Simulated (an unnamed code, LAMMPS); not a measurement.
# A frame of liquid aqueous FeCl2 from 298 K (168 atoms): geometry optimisation, part 3 of 3

Wanted: the relaxed structure of a frame of liquid aqueous FeCl2 from 298 K (168 atoms) and its electronic structure.

unnamed code; Kohn-Sham DFT, PBE, PAW (set soft_2), plane waves.

The cell: 55 O, 110 H, 1 Fe and 2 Cl. The network of contacts between molecules at the start is that of the classical potential that made the cell. The functional has no dispersion term. The density was typed from a rule of thumb and may lie off the real one at this temperature. Without a Hubbard term or exact exchange, open shells on Fe are likely too delocalised.

So far, density (g/cm³): step 5 (structure statistics after relaxation) 1.10.

### 6. Single point at the relaxed geometry

One more single point at the end of the walk gives the fuller output and checks the residual forces.

input.yaml

```yaml
crystal:
  lattice:
    - [11.8865, 0.0, 0.0]
    - [0.0, 11.8865, 0.0]
    - [0.0, 0.0, 11.8865]
  atoms:
    - { symbol: O, position: [0.31068, 0.15672, 0.44554] }
    - { symbol: H, position: [0.23929, 0.1173, 0.45978] }
    - { symbol: H, position: [0.36268, 0.10159, 0.41106] }
    - { symbol: O, position: [0.30351, 0.60568, 0.26576] }
    - { symbol: H, position: [0.31309, 0.67139, 0.31448] }
    - { symbol: H, position: [0.35834, 0.61737, 0.2046] }
    - { symbol: O, position: [0.57795, 0.1783, 0.03079] }
    - { symbol: H, position: [0.60481, 0.16186, 0.10618] }
    - { symbol: H, position: [0.6484, 0.19568, 0.98451] }
    - { symbol: O, position: [0.79886, 0.74528, 0.93028] }
    - { symbol: H, position: [0.86874, 0.78807, 0.90865] }
    - { symbol: H, position: [0.78269, 0.77203, 0.00777] }
    - { symbol: O, position: [0.097, 0.32633, 0.16448] }
    - { symbol: H, position: [0.08661, 0.34653, 0.08409] }
    - { symbol: H, position: [0.11199, 0.24488, 0.1675] }
    - { symbol: O, position: [0.78981, 0.80063, 0.4751] }
    - { symbol: H, position: [0.78806, 0.85458, 0.53813] }
    - { symbol: H, position: [0.71035, 0.79767, 0.45034] }
    - { symbol: O, position: [0.30603, 0.80348, 0.39558] }
    - { symbol: H, position: [0.25501, 0.8408, 0.34093] }
    - { symbol: H, position: [0.30803, 0.85194, 0.46335] }
    - { symbol: O, position: [0.10315, 0.19776, 0.83513] }
    - { symbol: H, position: [0.16963, 0.15868, 0.86988] }
    - { symbol: H, position: [0.09202, 0.27049, 0.8751] }
    - { symbol: O, position: [0.20396, 0.11448, 0.1719] }
    - { symbol: H, position: [0.18999, 0.03793, 0.20258] }
    - { symbol: H, position: [0.26165, 0.15046, 0.21851] }
    - { symbol: O, position: [0.46889, 0.01554, 0.33721] }
    - { symbol: H, position: [0.52271, 0.0798, 0.33502] }
    - { symbol: H, position: [0.49986, 0.96212, 0.39294] }
    - { symbol: O, position: [0.53054, 0.87696, 0.15661] }
    - { symbol: H, position: [0.50499, 0.92588, 0.21952] }
    [... 130 atom lines left out ...]
    - { symbol: O, position: [0.53336, 0.72955, 0.65449] }
    - { symbol: H, position: [0.56106, 0.65124, 0.64483] }
    - { symbol: H, position: [0.57741, 0.76737, 0.71524] }
    - { symbol: Fe, position: [0.35439, 0.27714, 0.57576], spin: 4.0 }
    - { symbol: Cl, position: [0.08141, 0.03462, 0.49776] }
    - { symbol: Cl, position: [0.69249, 0.50072, 0.13552] }
magnetization:
  spin_polarized: true
kpoints:
  mp_grid: { grid: [1, 1, 1] }
hamiltonian:
  xc: pbe
scf:
  occupations: { method: fermi_dirac, width: 0.05 }
  lower_state_search: "off"
output:
  forces: true
  stress: true
  populations: true
  dos:
    method: { smearing: { sigma: 0.1 } }
    de: 0.1
    projected: { site_lists: { Cl: [Cl], Fe: [Fe], H: [H], O: [O] } }
  eigenvalues: true
  write_density: true
  write_potential: true
  volumetric_format: npy
  elf: true
```

On the command line:

```sh
dft run input.yaml --threads 4 --pin off --max-ram 8192MiB --backend cpu --events-out ev --progress --plain --runs-dir out
```

Numbers of over 12 decimals in the logs are rounded to 6 here.

Output:

```text
[...]
Crystal: 168 atoms, lattice volume = 1679.430 Å³
Basis set: ecut = 420 eV, 32795 PW (Γ), exchange–correlation on 160×160×160 points (8 copies of the dense FFT grid, shifted against one another)
Bands: 405, of which v1, the nominal top of the filled ones, is band 235 counted from 1 (234 counted from 0)
Symmetry: 1 space group operations
[...]
k-points: 1
[... 9 lines on functional and potentials left out ...]
Starting moments: Σ|m| = 4 μB on 1 of 168 sites
[...]
SCF iter   1: F=—  HF=-39735.078058 eV  |F-HF|=—  |Δ(HF+E_count)|=         —  Δρ=1.11e-1 (↑6.06e-2 ↓1.11e-1)  dr2=5.80e2  dr2_m=1.99e1  M=-0.001 μB ∫|m|=0.352 μB  β_m=0.30  ethr=3.10e-3  ⟨swp⟩=6.0  Hψ=3963  notcnv=0  defer=214
[...]
SCF iter  17: F=-39627.353681 eV  HF=-39627.353681 eV  |F-HF|=3.13e-8  |Δ(HF+E_count)|=   4.02e-8  Δρ=1.27e-6 (↑7.92e-7 ↓1.27e-6)  dr2=3.83e-8  dr2_m=4.07e-9  M=4.000 μB ∫|m|=4.063 μB  ethr=2.13e-11  ⟨swp⟩=19.0  Hψ=7718  notcnv=0
SCF 1 converged in 17 iterations: F = -39627.353681 eV  dr2 = 3.83e-8
[...]
WARN: The input density's exchange-correlation potential varies sharply where the density is thin. Do not read a vacuum level from v_tot or v_xc, or from such a field of the output density. On a cell that repeats whose density bears no net charge and no dipole along the vacuum's axis use v_es (v_loc + v_h of the components); [...]
SCF converged after 17 iterations
Magnetization: 4.0000 μB (237.0000 up, 233.0000 down)
Absolute magnetization: 4.0626 μB (∫|ρ↑−ρ↓|, with the PAW one-centre terms)
[...]
Per-site moments (μB) at R_I (Å): [(0.016484, 0.405907), (-8.449856595373294e-5, 0.405907), (0.000909203, 0.408238), (0.000123702, 0.403827), (-8.41326276848539e-7, 0.403827), [...]
Free energy (F): -39627.353681 eV
[...]
Internal energy: -39627.351055 eV  (E = F + TS)
E sigma→0 (E₀):  -39627.352368 eV
Entropy (-TS):   -0.002626 eV (-0.016 meV/atom)
Fermi energy:    1.477967 eV
[...]
--- Forces (eV/Å), atoms counted from 1 ---
  atom   1  O     -0.00087088     0.00594809    -0.00793882
  atom   2  H      0.00451816    -0.00104269    -0.00476007
  atom   3  H     -0.00646015    -0.00277445     0.00225780
  atom   4  O     -0.00273782     0.00761581     0.00387221
  atom   5  H     -0.00158223    -0.00065364    -0.00446883
  atom   6  H      0.00620439    -0.00502614     0.00673802
  atom   7  O      0.00225148     0.00125720     0.00521943
  atom   8  H     -0.00457610    -0.00044186    -0.00496466
  atom   9  H     -0.00095597    -0.00138609    -0.00357304
  atom  10  O      0.00362515    -0.00293241    -0.00840148
  atom  11  H     -0.00133301     0.00048690    -0.00106846
  atom  12  H     -0.00185500     0.00220423     0.00912901
  atom  13  O     -0.00069137     0.00432338    -0.00268324
  atom  14  H      0.00085101     0.00118883     0.00406849
[...]
atom 167  Cl    -0.00367290     0.00973195    -0.00133350
  atom 168  Cl    -0.00261247    -0.00423920     0.00021820
  max |Σ_I F_I| component: 1.87e-5 eV/Å
--- Stress (GPa, compression-positive) ---
       -0.038327       0.305922      -0.055404
        0.305922      -0.041948       0.020788
       -0.055400       0.020780       0.284112
  P = ⅓ Tr σ = 0.0679 GPa (0.679 kbar)
--- Band table (eV) ---
[...]
--- Löwdin populations: 168 sites ---
  site symbol       q [e]    m [muB]
     0      O      6.7016     0.0481
     1      H      0.6256    -0.0005
     2      H      0.6125     0.0012
[...]
167     Cl      7.5899     0.0000
  spilling = 0.010358 (of n_electrons = 470.000000)
```

Elapsed: 93 s, on 4 threads of Intel Xeon Platinum 8259CL at 2.50GHz (Skylake/Cascade Lake), shared host; peak memory 3.7 GiB.

The program notes that the exchange-correlation potential is rough where the density is thin.

The run gave:

```yaml
free_energy: -39627.3537 eV
free_energy_per_atom: -235.8771 eV/atom
scf_cycles: 17
pressure: 0.06795 GPa
r_m_s_force_component: 0.00696 eV/Å
longest_force: 0.05505 eV/Å
fermi_energy: 1.478 eV
spacing_of_highest_filled_and_lowest_empty_level: 0.5628 eV
total_moment: 4 μB
absolute_moment: 4.063 μB
spilling_of_the_projection: 0.01036
```

Löwdin charges by element and coordination (they lack the spilled electrons, 0.029 e an atom on average):

| element | coordination | atoms | mean charge (e) | spread | least | most |
| --- | --- | --- | --- | --- | --- | --- |
| Cl | all | 2 | -0.554 | 0.0354 | -0.590 | -0.519 |
| Fe | all | 1 | 1.27 | 0 | 1.27 | 1.27 |
| H | all | 110 | 0.387 | 0.0083 | 0.357 | 0.406 |
| O | all | 55 | -0.688 | 0.0138 | -0.724 | -0.667 |
| O | 2 | 49 | -0.686 | 0.0112 | -0.712 | -0.667 |
| O | 3 | 6 | -0.710 | 0.0127 | -0.724 | -0.686 |

Magnetic moments by element and coordination:

| element | coordination | atoms | mean moment (μB) | spread | least | most |
| --- | --- | --- | --- | --- | --- | --- |
| Cl | all | 2 | 1.0e-4 | 1.0e-4 | 0 | 3.0e-4 |
| Fe | all | 1 | 3.38 | 0 | 3.38 | 3.38 |
| H | all | 110 | 1.0e-4 | 3.0e-4 | -1.0e-4 | 0.0016 |
| O | all | 55 | 0.0019 | 0.0055 | 0 | 0.0236 |
| O | 2 | 49 | 1.0e-4 | 1.0e-4 | 0 | 5.0e-4 |
| O | 3 | 6 | 0.0173 | 0.0033 | 0.0128 | 0.0236 |

Density of states as counts of states in windows of 1 eV (from the Fermi level), total and the larger projections:

| from (eV) | to (eV) | total up | total down | O p | H s | O s |
| --- | --- | --- | --- | --- | --- | --- |
| -18 | -17 | 0.0 | 0.0 | 0.0 | 0.0 | 0.0 |
| -17 | -16 | 1.0 | 1.0 | 0.0 | 0.1 | 0.0 |
| -16 | -15 | 1.0 | 1.0 | 0.0 | 0.1 | 0.0 |
| -15 | -12 | 0.0 | 0.0 | 0.0 | 0.0 | 0.0 |
| -12 | -11 | 0.3 | 0.3 | 0.4 | 0.2 | 0.0 |
| -11 | -10 | 35.2 | 35.0 | 48.6 | 20.2 | 0.1 |
| -10 | -9 | 19.5 | 19.7 | 27.5 | 11.1 | 0.1 |
| -9 | -8 | 2.6 | 2.4 | 3.8 | 0.5 | 0.4 |
| -8 | -7 | 22.9 | 22.3 | 34.9 | 4.5 | 4.6 |
| -7 | -6 | 21.9 | 22.5 | 36.9 | 2.5 | 4.1 |
| -6 | -5 | 12.9 | 12.0 | 22.2 | 0.5 | 1.2 |
| -5 | -4 | 50.6 | 51.4 | 93.5 | 0.6 | 0.2 |
| -4 | -3 | 7.1 | 5.3 | 6.7 | 0.1 | 0.0 |
| -3 | -2 | 1.9 | 0.0 | 0.3 | 0.0 | 0.0 |
| -2 | -1 | 1.1 | 0.0 | 0.3 | 0.0 | 0.0 |
| -1 | 0 | 0.0 | 1.0 | 0.0 | 0.0 | 0.0 |
| 0 | 1 | 0.3 | 2.3 | 0.1 | 0.3 | 0.1 |
| 1 | 2 | 0.7 | 2.4 | 0.2 | 1.0 | 0.4 |
| 2 | 3 | 6.0 | 6.4 | 0.9 | 6.8 | 2.1 |
| 3 | 4 | 11.6 | 11.4 | 1.7 | 11.5 | 3.0 |
| 4 | 5 | 9.9 | 10.0 | 1.4 | 8.1 | 1.9 |

Between -26 and -18 eV lie 110 more states.

The levels nearest the highest filled one (over half full), pooled over k-points and spins:

| level less the highest filled one (eV) | occupation |
| --- | --- |
| -3.10 | 1 |
| -3.07 | 1 |
| -1.94 | 1 |
| -1.82 | 1 |
| -1.60 | 1 |
| 0 | 0.996 |
| 0.563 | 0.003 |
| 0.650 | 0.001 |
| 1.30 | 0 |
| 1.30 | 0 |
| 1.55 | 0 |
| 2.23 | 0 |

Spin density in the ac plane at fractional y = 0.277, with atoms of H and O and Fe within 0.2 Å of it.

Values in e/Å³, 13 rows by 16 columns, each cell a mean:
```
0.0 0.0 0.0 0.0 0.0 0.0 0.0 0.0 0.0 0.0 0.0 0.0 0.0 0.0 0.0 0.0
0.0 0.0 0.0 0.0 0.0 0.0 0.0 0.0 0.0 0.0 0.0 0.0 0.0 0.0 0.0 0.0
0.0 0.0 0.0 0.0 0.0 0.0 0.0 0.0 0.0 0.0 0.0 0.0 0.0 0.0 0.0 0.0
0.0 0.0 0.0 0.0 0.0 0.0 0.0 0.0 0.0 0.0 0.0 0.0 0.0 0.0 0.0 0.0
0.0 0.0 0.0 0.0 0.0 0.4 0.3 0.0 0.0 0.0 0.0 0.0 0.0 0.0 0.0 0.0
0.0 0.0 0.0 0.0 0.2 3.5 1.6 0.0 0.0 0.0 0.0 0.0 0.0 0.0 0.0 0.0
0.0 0.0 0.0 0.0 0.0 0.2 0.1 0.0 0.0 0.0 0.0 0.0 0.0 0.0 0.0 0.0
0.0 0.0 0.0 0.0 0.0 0.0 0.0 0.0 0.0 0.0 0.0 0.0 0.0 0.0 0.0 0.0
0.0 0.0 0.0 0.0 0.0 0.0 0.0 0.0 0.0 0.0 0.0 0.0 0.0 0.0 0.0 0.0
0.0 0.0 0.0 0.0 0.0 0.0 0.0 0.0 0.0 0.0 0.0 0.0 0.0 0.0 0.0 0.0
0.0 0.0 0.0 0.0 0.0 0.0 0.0 0.0 0.0 0.0 0.0 0.0 0.0 0.0 0.0 0.0
0.0 0.0 0.0 0.0 0.0 0.0 0.0 0.0 0.0 0.0 0.0 0.0 0.0 0.0 0.0 0.0
0.0 0.0 0.0 0.0 0.0 0.0 0.0 0.0 0.0 0.0 0.0 0.0 0.0 0.0 0.0 0.0
```
Columns run along a (11.9 Å), rows up along c (11.9 Å). Atoms in or near the plane, at fractional coordinates: H at (0.09, 0.88), O at (0.79, 0.23), H at (0.84, 0.28), O at (0.93, 0.41), O at (0.17, 0.61), H at (0.15, 0.69), O at (0.54, 0.55), H at (0.57, 0.47), O at (0.82, 0.63), H at (0.86, 0.55), Fe at (0.35, 0.58).

Valence density in the ac plane at fractional y = 0.277, with atoms of H and O and Fe within 0.2 Å of it. It is the smooth field of the valence electrons, not physical close to the nuclei.

Ten steps, logarithmic in the rise over the least value, from '0' (0 e/Å³) to '9' (18 e/Å³), each cell a mean:
```
000000000000000000000001110000000
001110000000000000000012332000000
013321000000000000000012332100000
013321000000000000000001221000000
001211000000000000000000000000000
000110000000000000000000000000000
000122100000000000000000001110000
000145421001100000000000024542100
000257752135531011110000146764100
000257753379972235542000136663100
000124421369962257763100012443100
000001100135531246652000000121110
100000000001100013431000000013443
210000000000000001111000000025775
200000000000000000011100000024665
100000000000000000011110000112332
000000000122100000001111123331100
000000001344310000000011456541000
012321001344310000000002477631000
024542101122100000000001355420000
024542000000000000000000011100000
012221000000000111000000000000000
000000000000001232110000000000000
000000000000000121110000000000000
```
Columns run along a (11.9 Å), rows up along c (11.9 Å). Atoms in or near the plane, at fractional coordinates: H at (0.09, 0.88), O at (0.79, 0.23), H at (0.84, 0.28), O at (0.93, 0.41), O at (0.17, 0.61), H at (0.15, 0.69), O at (0.54, 0.55), H at (0.57, 0.47), O at (0.82, 0.63), H at (0.86, 0.55), Fe at (0.35, 0.58).

Mean Löwdin charges: Cl -0.55, Fe +1.27, H +0.39, O -0.69 e (they miss 1.0 % of the electrons, so they add up to more than the cell's charge). The cell holds a total moment of 4.00 μB.

Local excerpt of 8 atoms (numbers count through the whole input) about Fe166, the only Fe atom; x, y, z are measured from there.

| atom | x | y | z | distance (Å) | bonds | Löwdin charge (e) | moment (μB) |
| --- | --- | --- | --- | --- | --- | --- | --- |
| Fe166 | 0.00 | 0.00 | 0.00 | 0.00 | 6 | 1.27 | 3.38 |
| O67 | -0.20 | 1.51 | -1.38 | 2.05 | 3 | -0.72 | 0.02 |
| O37 | 0.32 | -1.68 | 1.27 | 2.13 | 3 | -0.72 | 0.02 |
| O49 | 0.50 | 1.42 | 1.52 | 2.14 | 3 | -0.72 | 0.02 |
| O1 | -0.52 | -1.43 | -1.55 | 2.17 | 3 | -0.70 | 0.02 |
| O115 | -2.15 | 0.12 | 0.45 | 2.20 | 3 | -0.72 | 0.01 |
| O145 | 2.21 | 0.08 | -0.32 | 2.23 | 3 | -0.69 | 0.02 |
| H38 | 1.27 | -1.77 | 1.56 | 2.68 | 1 | 0.39 | 0.00 |

The column of bonds counts only the pairs H-O within 1.21 Å, O-Fe within 2.62 Å; other neighbours, such as metal atoms beside each other in a compound, aren't counted, and periodic images can show an atom twice.

### 7. Results

| Item | Value |
| --- | --- |
| energy change in the relaxation | -60.38 meV/atom |
| r.m.s. displacement | 0.818 Å |
| largest displacement | 2.653 Å |
| free energy per atom | -235.8771 eV/atom |
| pressure | 0.06795 GPa |
| r.m.s. force component | 0.00696 eV/Å |
| gap (highest filled to lowest empty level) | 0.5628 eV |
| wall time of the 3 DFT runs | 26 min |

**Reading.** Relaxation lowers the energy by 60.4 meV/atom and moves atoms by 0.82 Å r.m.s.; the r.m.s. force component goes from 0.55 to 0.0070 eV/Å, the pressure goes from -1.5 to 0.068 GPa. By the final cutoffs no bond was broken or made. From the first step to the last the energy fell by 10.144 eV, and the largest move was 2.65 Å (H159). The O-Fe bonds change most in mean length: from 2.022 Å (spread 0.042) to 2.154 Å (spread 0.058). With the cutoffs above, all Fe atoms have 6, all H atoms have 1 and 89 % of O atoms have 2 bonded neighbours. The 55 water molecules hold 3.42 hydrogen bonds each to other water on average, with a mean O–O distance of 2.78 Å. Between filled and empty levels lie 0.563 eV (at Γ alone); a semilocal functional tends to put such gaps too low. In a disordered cell it changes from sample to sample and from frame to frame. The cell holds a total moment of 4.00 μB.

What to keep in mind: In the spin-polarised runs the search for a state of lower energy was switched off. The network of contacts between molecules at the start is that of the classical potential that made the cell; in DFT atoms moved by 0.82 Å r.m.s. The run was spin polarised, started with a moment on one atom, ending at 4.0 μB in the cell; that starting order needn't be the real material's, and it bears on forces, charges and levels. With open d shells in the cell, the gap can be one between d levels of these ions, not the gap of the host.

[Logs are printed without paths, hosts, clocks, repeated set-up lines and the standing remarks that a program may print on its own settings, such as how far it seeks lower states.]

[Hosts, paths, dates, database ids (printed as entryN), source tags and the programs' standing remarks are cut or masked in the printed files.]
